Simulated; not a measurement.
# Electroresistance of Ru/BeO/Pt, part 3 of 6

Wanted: the change of resistance of Ru/BeO/Pt with the barrier's polarity. The lower electrode is Ru hcp(0001), the upper one Pt fcc(111); the barrier is BeO wurtzite(0001) (whole bilayers). In the first transport cell, after relaxation, the nearest pair of electrode and barrier is Ru–O at 2.14 Å, along the normal, at the lower face and Pt–Be at 2.40 Å, along the normal, at the upper one. All share a net of side 2.71 Å, which strains the lower electrode by -0.4 %, the upper one by -3.5 % and the barrier by +0.0 %, against typed lattice constants near PBE's. The first steps treat the bulk electrodes alone.

PBE DFT, plane waves, PAW files (the session's first sound run).

So far. Step 4 (Relaxing the interfaces, polarity O face on the lower …): The largest force component on a free atom ends at 0.016 eV/Å. The work functions of the outer faces are 4.96 and 5.76 eV.

## 5. Transmission over a wide range of energy, polarity O face on the lower electrode, gap between the electrodes 11.65 Å

This step: PBE DFT, plane waves, PAW files; ballistic transmission by layer matching between semi-infinite leads.

System of this step: Ru/BeO/Pt. The cell holds 27 atoms: 11 Ru, 4 O, 4 Be and 8 Pt. Its edges and angles: a = 2.710 Å, b = 2.710 Å, c = 63.911 Å, α = 90.0°, β = 90.0°, γ = 120.0°. Regions: left electrode, 11 atoms (11 Ru); barrier, 8 atoms (4 O and 4 Be); right electrode, 8 atoms (8 Pt). Vacuum lies along c.

The relaxed core is set between ideal electrode layers (this cell holds 8 atomic planes between the electrodes; where that differs from the relaxed slab, whole periods were copied in or cut out without a new relaxation), which the solver continues as semi-infinite leads. A wide energy window on a coarse mesh (18×18) shows where the Fermi level lies against the barrier's bands; the projected density of states shows how far the metals' states reach in.

The input, input.yaml:

```yaml
crystal:
  lattice:
    - [2.71, 0.0, 0.0]
    - [-1.355, 2.3469288443, 0.0]
    - [0.0, 0.0, 63.911234409]
  atoms:
    - { symbol: Ru, position: [0.33333333, 0.66666667, 0.1095269097] }
    - { symbol: Ru, position: [0.0, 0.0, 0.1432179767] }
    - { symbol: Ru, position: [0.33333333, 0.66666667, 0.1769090436] }
    - { symbol: Ru, position: [0.0, 0.0, 0.2106001106] }
    - { symbol: Ru, position: [0.33333333, 0.66666667, 0.2442911775] }
    - { symbol: Ru, position: [0.0, 0.0, 0.2779822445] }
    - { symbol: Ru, position: [0.33333333, 0.66666667, 0.3116733114] }
    - { symbol: Ru, position: [0.0, 0.0, 0.3453643784] }
    - { symbol: Ru, position: [0.33333333, 0.66666667, 0.3790554453] }
    - { symbol: Ru, position: [0.0, 0.0, 0.4127465123] }
    - { symbol: Ru, position: [0.33333333, 0.66666667, 0.4449992502] }
    - { symbol: O, position: [0.33333333, 0.66666667, 0.478433323] }
    - { symbol: Be, position: [0.66666667, 0.33333333, 0.4861128808] }
    - { symbol: O, position: [0.66666667, 0.33333333, 0.5125243385] }
    - { symbol: Be, position: [0.33333333, 0.66666667, 0.5207498194] }
    - { symbol: O, position: [0.33333333, 0.66666667, 0.5470012432] }
    - { symbol: Be, position: [0.66666667, 0.33333333, 0.5552277285] }
    - { symbol: O, position: [0.66666667, 0.33333333, 0.5815345585] }
    - { symbol: Be, position: [0.33333333, 0.66666667, 0.5897578557] }
    - { symbol: Pt, position: [0.33333333, 0.66666667, 0.6273052352] }
    - { symbol: Pt, position: [0.66666667, 0.33333333, 0.6657839713] }
    - { symbol: Pt, position: [0.0, 0.0, 0.7032321578] }
    - { symbol: Pt, position: [0.33333333, 0.66666667, 0.7406803443] }
    - { symbol: Pt, position: [0.66666667, 0.33333333, 0.7781285308] }
    - { symbol: Pt, position: [0.0, 0.0, 0.8155767173] }
    - { symbol: Pt, position: [0.33333333, 0.66666667, 0.8530249038] }
    - { symbol: Pt, position: [0.66666667, 0.33333333, 0.8904730903] }
kpoints:
  mp_grid: { grid: [12, 12, 1] }
scf:
  occupations: { method: fermi_dirac, width: 0.1 }
  max_iter: 150
hamiltonian:
  xc: pbe
output:
  transmission:
    kmesh: [18, 18]
    e_range: [-3, 3]
    de: 0.1
    leads: [[4, 6], [23, 24]]
  dos: { projected: true, e_range: [-6, 5], de: 0.05 }
  write_potential: true
  write_density: true
  volumetric_format: npy
  elf: true
```

The run is started by

```bash
$ dft run input.yaml --threads 4 --pin off --max-ram 12288MiB --backend cpu --events-out ev --progress --plain --runs-dir out
```

Numbers of over 12 decimals in the logs are rounded to 6 here.

Output:

```text
[...]
Crystal: 27 atoms, lattice volume = 406.487 Å³
Basis set: ecut = 420 eV, 8031 PW (Γ)
Bands: 212, of which v1, the nominal top of the filled ones, is band 176 counted from 1 (175 counted from 0)
Symmetry: 6 space group operations
[...]
k-points: 19 of 144 (time reversal used)
[...]
SCF iter   1: F=—  HF=-167500.013007 eV  |F-HF|=—  |Δ(HF+E_count)|=         —  Δρ=2.10e-2  dr2=1.28e2  ethr=1.77e-3  ⟨swp⟩=7.2  Hψ=16197  notcnv=0  defer=108
[...]
SCF iter  12: F=-167499.648888 eV  HF=-167499.648888 eV  |F-HF|=4.03e-8  |Δ(HF+E_count)|=   5.24e-9  Δρ=1.31e-6  dr2=4.19e-8  ethr=2.84e-11  ⟨swp⟩=12.1  Hψ=11154  notcnv=0
SCF 1 converged in 12 iterations: F = -167499.648888 eV  dr2 = 4.19e-8
[...]
transmission: 237 of 2368 steps passed
transmission: 474 of 2368 steps passed
[...]
transmission: 2368 of 2368 steps passed
WARN: The output density's exchange-correlation potential varies sharply where the density is thin. Do not read a vacuum level from v_tot or v_xc, or from such a field of the output density. On a cell that repeats whose density bears no net charge and no dipole along the vacuum's axis use v_es (v_loc + v_h of the components); under efield.dipole_correction with no amplitude use v_es + v_field, which holds any externa [...]
SCF converged after 12 iterations
Free energy (F): -167499.648888 eV
[...]
Internal energy: -167498.966087 eV  (E = F + TS)
E sigma→0 (E₀):  -167499.307487 eV
Entropy (-TS):   -0.682802 eV (-25.289 meV/atom)
Fermi energy:    15.687221 eV
[...]
--- Band table (eV; the first three rows and the last of 19) ---
  k-point 0: bands = [... 172 lower, 14.6852, 14.6900, 14.7020, 14.7020, 14.8845, 14.9815, 14.9815, 15.0386, ... 32 higher]
  k-point 1: bands = [... 172 lower, 14.4265, 14.5103, 14.5704, 14.6042, 14.6810, 14.8358, 14.8953, 14.9685, ... 32 higher]
  k-point 2: bands = [... 172 lower, 14.4063, 14.4415, 14.4737, 14.4838, 14.6022, 14.6080, 14.6679, 14.8754, ... 32 higher]
  k-point 18: bands = [... 172 lower, 15.4003, 15.9265, 16.2872, 16.4812, 16.6621, 16.6731, 16.7239, 16.7386, ... 32 higher]
--- Transmission ---
  basis      : 55 plane waves across, 64 finite elements along
  points     : 37, standing for a mesh of 18 x 18
  energies   : 61 from -3.000000 to 3.000000 eV about the Fermi level, 0.100000 eV apart; the leads are filled to 0.000000 eV, and channels, transmission and decay are at 0.000000 eV
  crystal 0  : Ru2, at the sites [4, 6], period 4.3065 Å, over 21.53 Å; its Hamiltonian steps by up to 49.0 meV: too much for a lead, lay more layers or, if its atoms are ordered, name the step of that order
    offset         : up to 0.0000 Å between an atom of the period and one for which it stands
    channels       : 1.413580e0 a spin
    conductance    : none, the energies end too early or step too widely for 300 K: set another output.transmission.e_range or a lower de, or, where they end at an eighth of basis.ecutwfc, a higher one
    slowest decay  : 0.0889 /Å at (0.2778, 0.1667)
  crystal 1  : Pt1, at the sites [23, 24], period 2.3934 Å, over 16.75 Å; its Hamiltonian steps by up to 9.3 meV
[...]
channels       : 1.314815e0 a spin
[...]
slowest decay  : 0.1473 /Å at (0.0000, 0.0000)
  junction   : crystal 0 to crystal 1, 17.39 to 47.84 Å
    transmission   : 2.925307e-5 a spin
[...]
```

Run time: 2.4 min. Hardware: 4 threads of Arm Neoverse V2, shared host; peak memory 3 GiB; 9 min of CPU time.

In the SCF lines HF is the Harris–Foulkes energy and dr2 the Hartree energy of the density residual, in eV; the loop may stop once dr2 is under the threshold and the program's other checks hold. Hψ counts applications of the Hamiltonian.

This step gave:

```yaml
free_energy: -167499.6489 eV
fermi_energy: 15.69 eV
level_to_which_the_leads_are_filled: 0 eV from the Fermi level
transmission_at_the_fermi_level_a_spin_zone_mean: 2.93e-5
channels_of_the_lower_lead: 1.414
channels_of_the_upper_lead: 1.315
potential_step_in_the_lower_lead: 49 meV
potential_step_in_the_upper_lead: 9.3 meV
```

One spin. Table of transmission, zone mean by energy, zero at the Fermi level:

```
energy (eV)  transmission, zone mean
      -3.00                  0.00487
      -2.80                   0.0141
      -2.70                  0.00862
      -2.60                   0.0103
      -2.40                  0.00600
      -2.10                  0.00983
      -1.90                  0.00127
      -1.80                  0.00985
      -1.60                   6.8e-4
      -1.30                   5.9e-4
      -1.00                   1.3e-4
      -0.70                   8.3e-5
      -0.40                   8.2e-5
      -0.10                   3.7e-5
       0.00                   2.9e-5
       0.10                   1.7e-5
       0.40                   2.0e-5
       0.70                   4.4e-5
       1.00                   4.5e-5
       1.30                   8.5e-5
       1.60                   8.0e-5
       1.90                   1.9e-5
       2.10                   2.3e-5
       2.40                   3.5e-5
       2.70                   3.1e-5
       3.00                   4.2e-5
```

One spin. Open channels, zone mean against energy, zero at the Fermi level:

```
energy (eV)  lower lead  upper lead
      -3.00        1.53        1.38
      -2.70        1.70        1.60
      -2.40        1.53        1.70
      -2.10        1.49        1.79
      -1.90        1.49        1.70
      -1.60        1.73        1.60
      -1.30        1.66        1.65
      -1.00        1.47        1.68
      -0.70        1.58        1.59
      -0.40        1.45        1.74
      -0.10        1.38        1.40
       0.00        1.41        1.31
       0.10        1.43       0.981
       0.40        1.40       0.759
       0.70        1.54       0.565
       1.00        1.91       0.620
       1.30        1.94       0.731
       1.60        1.61       0.676
       1.90       0.556       0.704
       2.10       0.574       0.704
       2.40       0.648       0.833
       2.70       0.759       0.759
       3.00       0.759       0.778
```

Transmission over k1 and k2. At 0.0000 eV from the Fermi level.

Ten even steps from '0' (0.00 × 1e-4) to '9' (6.05 × 1e-4):
```
111000001110000000
011000000110000000
000000000000000000
000000000000000000
000000000000000000
000000000000000000
000000000000000000
110000009900000011
211000009090000011
111000000990000001
000000000000000000
000000000000000000
000000000000000000
000000000000000000
000000000000000000
000000001100000011
100000001110000011
210000001210000001
```
Columns: k1 (b1) from -0.5 to 0.444; rows upwards: k2 (b2) from -0.5 to 0.444.

Open channels of the lower lead over k1 and k2. At 0.0000 eV from the Fermi level.

Values, 12 rows by 16 columns, each cell a mean:
```
2.41 3.00 2.33 0.56 0.00 0.00 0.52 2.15 3.00 2.56 1.00 1.00 1.00 1.00 1.00 1.00
1.07 1.67 1.44 0.85 0.67 0.67 0.67 0.96 1.67 1.52 1.00 1.00 1.00 1.00 1.00 1.00
0.89 0.00 0.33 1.44 2.00 2.00 2.00 2.00 1.93 1.11 0.22 0.30 0.85 1.00 1.00 1.00
0.89 0.00 0.33 1.44 2.00 2.00 2.00 2.00 2.00 1.93 1.33 0.37 0.19 0.78 1.00 1.00
1.67 1.37 0.56 1.44 2.00 2.00 2.00 2.30 2.30 2.00 2.00 1.70 0.78 0.78 1.52 1.67
3.00 2.85 1.89 1.44 2.00 2.00 2.00 2.89 2.96 2.52 2.00 2.00 1.81 1.22 2.56 3.00
2.33 2.33 1.89 0.85 1.22 1.89 2.00 2.00 2.67 2.52 2.00 2.00 2.00 1.33 0.74 2.15
1.00 1.00 1.00 0.56 0.19 1.00 1.85 2.00 2.00 2.00 2.00 2.00 2.00 1.33 0.22 0.30
1.00 1.00 1.00 1.00 0.63 0.11 0.52 1.56 2.00 2.00 2.00 2.00 2.00 1.33 0.22 0.00
1.00 1.00 1.00 1.00 1.00 0.78 0.67 0.96 1.33 1.33 1.33 1.33 1.33 1.11 0.74 0.67
1.59 1.00 1.00 1.00 1.00 1.00 1.00 2.78 2.85 1.37 0.22 0.00 0.00 0.67 2.56 3.00
2.93 2.04 1.00 1.00 1.00 1.00 1.00 2.78 3.00 2.56 0.89 0.67 0.67 0.89 1.52 2.85
```
Columns: k1 (b1) from -0.5 to 0.444; rows upwards: k2 (b2) from -0.5 to 0.444.

Open channels of the upper lead over k1 and k2. At 0.0000 eV from the Fermi level.

Values, 12 rows by 16 columns, each cell a mean:
```
1.70 2.07 2.00 1.19 1.74 1.44 1.00 1.89 2.30 1.78 1.00 1.44 1.44 1.44 1.41 1.04
1.04 1.56 2.22 1.56 1.00 1.00 1.00 1.30 2.30 1.78 1.00 1.44 1.44 0.56 1.11 1.63
1.96 1.52 1.00 1.00 1.00 1.00 1.00 1.00 1.00 1.00 1.00 1.59 1.78 1.33 1.33 1.33
1.37 1.52 1.00 1.00 1.00 1.00 1.00 1.00 1.00 1.00 1.00 1.30 1.48 1.33 1.33 1.33
1.33 1.33 1.22 1.00 1.00 1.00 1.00 1.00 1.00 1.00 1.00 1.00 1.00 1.22 1.33 1.33
2.00 2.15 2.33 1.37 1.00 1.00 1.00 1.00 0.41 1.00 1.00 1.00 1.00 1.67 2.52 2.07
1.67 1.67 1.67 1.37 1.00 1.00 1.00 1.00 1.00 1.00 1.00 1.00 1.00 1.00 1.52 1.67
1.00 1.00 1.00 1.00 1.00 1.00 1.00 1.00 1.00 1.00 1.00 1.00 1.00 1.00 1.00 1.00
1.96 1.67 1.67 1.67 2.22 1.56 1.00 1.00 1.00 1.00 1.00 1.00 1.00 1.00 1.00 2.19
1.37 1.52 0.78 0.63 1.56 1.33 1.00 1.59 1.59 1.00 1.00 1.00 1.00 1.44 1.67 1.07
1.30 1.15 1.56 1.19 1.56 1.33 1.00 1.89 2.59 1.78 1.00 1.30 1.30 1.44 2.44 2.07
1.96 1.52 1.11 1.48 1.85 1.33 1.00 1.89 2.00 1.78 1.00 1.59 1.96 1.22 1.26 1.93
```
Columns: k1 (b1) from -0.5 to 0.444; rows upwards: k2 (b2) from -0.5 to 0.444.

Projected DOS an atom over height of the atomic layer and energy from the Fermi level. Layers: Ru Ru Ru Ru Ru Ru Ru Ru Ru Ru Ru O Be O Be O Be O Be Pt Pt Pt Pt Pt Pt Pt Pt; projections on atoms miss part of the total, and the computed bands can run out at the top of the range; a column is the mean of 2 neighbouring layers, the last of those left over.

Values in states/eV, 22 rows by 14 columns, each cell a mean:
```
0.15 0.14 0.15 0.15 0.14 0.11 0.02 0.00 0.01 0.12 0.11 0.13 0.11 0.10
0.18 0.17 0.17 0.17 0.16 0.12 0.02 0.00 0.01 0.14 0.12 0.14 0.15 0.12
0.22 0.21 0.20 0.20 0.19 0.12 0.00 0.00 0.01 0.13 0.15 0.17 0.17 0.14
0.23 0.22 0.22 0.21 0.20 0.12 0.00 0.00 0.01 0.12 0.17 0.19 0.20 0.18
0.25 0.23 0.23 0.23 0.22 0.14 0.00 0.00 0.01 0.12 0.20 0.19 0.21 0.20
0.33 0.31 0.32 0.32 0.30 0.17 0.00 0.00 0.01 0.12 0.24 0.22 0.23 0.21
0.79 1.07 1.08 1.05 1.01 0.69 0.00 0.00 0.01 0.10 0.21 0.20 0.20 0.23
1.63 1.81 1.81 1.86 1.83 0.79 0.00 0.00 0.01 0.16 0.19 0.16 0.18 0.33
1.41 1.17 1.13 1.12 1.25 0.66 0.00 0.00 0.01 0.23 0.40 0.39 0.37 0.53
1.28 0.83 0.84 0.82 0.83 0.55 0.00 0.00 0.01 0.34 1.07 1.06 1.15 0.98
1.17 0.85 0.83 0.90 0.69 0.53 0.00 0.00 0.01 0.66 1.66 1.64 1.66 2.04
1.17 0.93 0.94 0.90 0.81 0.62 0.00 0.00 0.02 0.73 1.27 1.21 1.25 1.66
1.28 1.20 1.23 1.22 1.14 0.67 0.00 0.00 0.03 0.94 1.41 1.22 1.23 1.78
2.01 1.62 1.58 1.61 1.51 1.09 0.01 0.01 0.04 0.94 1.38 1.42 1.29 1.82
1.64 1.58 1.65 1.60 1.55 1.00 0.02 0.02 0.07 0.92 1.32 1.27 1.32 1.67
1.49 1.67 1.60 1.62 1.67 0.73 0.08 0.05 0.07 0.82 1.27 1.25 1.29 1.53
0.93 0.92 0.92 0.94 1.09 0.62 0.42 0.31 0.24 1.12 1.45 1.57 1.46 2.17
1.42 1.45 1.41 1.37 1.43 1.12 0.80 0.65 0.46 0.75 1.58 1.63 1.55 1.38
1.19 1.21 1.30 1.30 1.07 1.06 0.95 1.07 0.74 0.75 1.67 1.59 1.74 1.32
1.33 1.05 1.07 1.13 1.13 1.29 0.61 0.69 0.71 0.60 1.25 1.34 1.23 1.03
1.23 1.58 1.57 1.49 1.62 1.23 0.52 0.53 0.74 0.53 1.17 1.12 1.15 0.79
0.66 1.30 1.24 1.25 1.47 0.87 0.43 0.40 0.46 0.63 1.40 1.28 1.48 1.24
```
Columns: height of the atomic layer (Å) from 8.08 to 56.9 (not evenly spaced); rows upwards: energy from the Fermi level (eV) from -6 to 5.

Electrostatic potential energy in the ca plane at fractional y = 0.667, with atoms of Ru and O and Be and Pt within 0.2 Å of it. With pseudopotentials it is smooth inside the atoms' cores, unlike the true potential.

Ten even steps from '0' (-70 eV) to '9' (17 eV), each cell a mean:
```
99999999866799999999999999999999999999999999
99999999866799999999999999999999999999999999
99876899987899877899999999999999999999999999
99621489999998512589867999997789867999997789
98300069999997100279644799985468644799985468
98300069999997100279634799975468644799985468
99621379999998411589866999987689866899997679
99876799987899866899999999999999999999999999
```
Columns run along c (16.0 Å, from fractional 0.36 to 0.61 of the cell; values clipped at the 3rd and 97th percentile), rows up along a (2.7 Å). Atoms in or near the plane, at fractional coordinates: Ru at (0.38, 0.33), Ru at (0.44, 0.33), O at (0.48, 0.33), Be at (0.52, 0.33), O at (0.55, 0.33), Be at (0.59, 0.33).

ELF in the ca plane at fractional y = 0.667, with atoms of Ru and O and Be and Pt within 0.2 Å of it. It is the smooth field of the valence electrons, not physical close to the nuclei.

Ten even steps from '0' (0.00) to '9' (0.83), each cell a mean:
```
23333332245323333310123113688620123213688621
23333332245323333310122113688620123113688621
33344333233333344312578512577512578621477522
33577633322333677524899830244116999830244214
33665753333433756726957840000039967950000016
33664753333433756726957840000039957950000016
33577733332333677624999830133127999840133114
33345333333333345312688611477412688621477522
```
Columns run along c (16.0 Å, from fractional 0.36 to 0.61 of the cell), rows up along a (2.7 Å). Atoms in or near the plane, at fractional coordinates: Ru at (0.38, 0.33), Ru at (0.44, 0.33), O at (0.48, 0.33), Be at (0.52, 0.33), O at (0.55, 0.33), Be at (0.59, 0.33).

Valence density in the ca plane at fractional y = 0.667, with atoms of Ru and O and Be and Pt within 0.2 Å of it. It is the smooth field of the valence electrons, not physical close to the nuclei.

Ten steps, logarithmic in the rise over the least value, from '0' (0 e/Å³) to '9' (10 e/Å³), each cell a mean:
```
11013442000111012442100123321135664224665321
11013442000111012443100123321135664224665321
42112332112442102332101246642224553223454322
64101221135764201221112478874223332112333224
85200100247886200100113589985212221001222225
85200100247886200100113589985212221001222225
74201221135775200221112478874222332112333224
42102332113443101332101356642224543223454323
```
Columns run along c (16.0 Å, from fractional 0.48 to 0.73 of the cell), rows up along a (2.7 Å). Atoms in or near the plane, at fractional coordinates: Be at (0.52, 0.33), O at (0.55, 0.33), Be at (0.59, 0.33), Pt at (0.63, 0.33).

At the Fermi level the transmission is 2.9e-5, as a zone mean for one spin on this coarse mesh. At the Fermi level the layers of this cell's barrier hold from 1.5e-4 to 0.043 states an eV and atom. In the worse lead the potential repeats within 49 meV, which the program flags as too much for a lead, so G carries that doubt.

[end of part 3 of 6]

[Logs are printed without paths, hosts, clocks, repeated set-up lines and the standing remarks that a program may print on its own settings, such as how far it seeks lower states.]

[Hosts, paths, dates, database ids (printed as entryN), source tags and the programs' standing remarks are cut or masked in the printed files.]
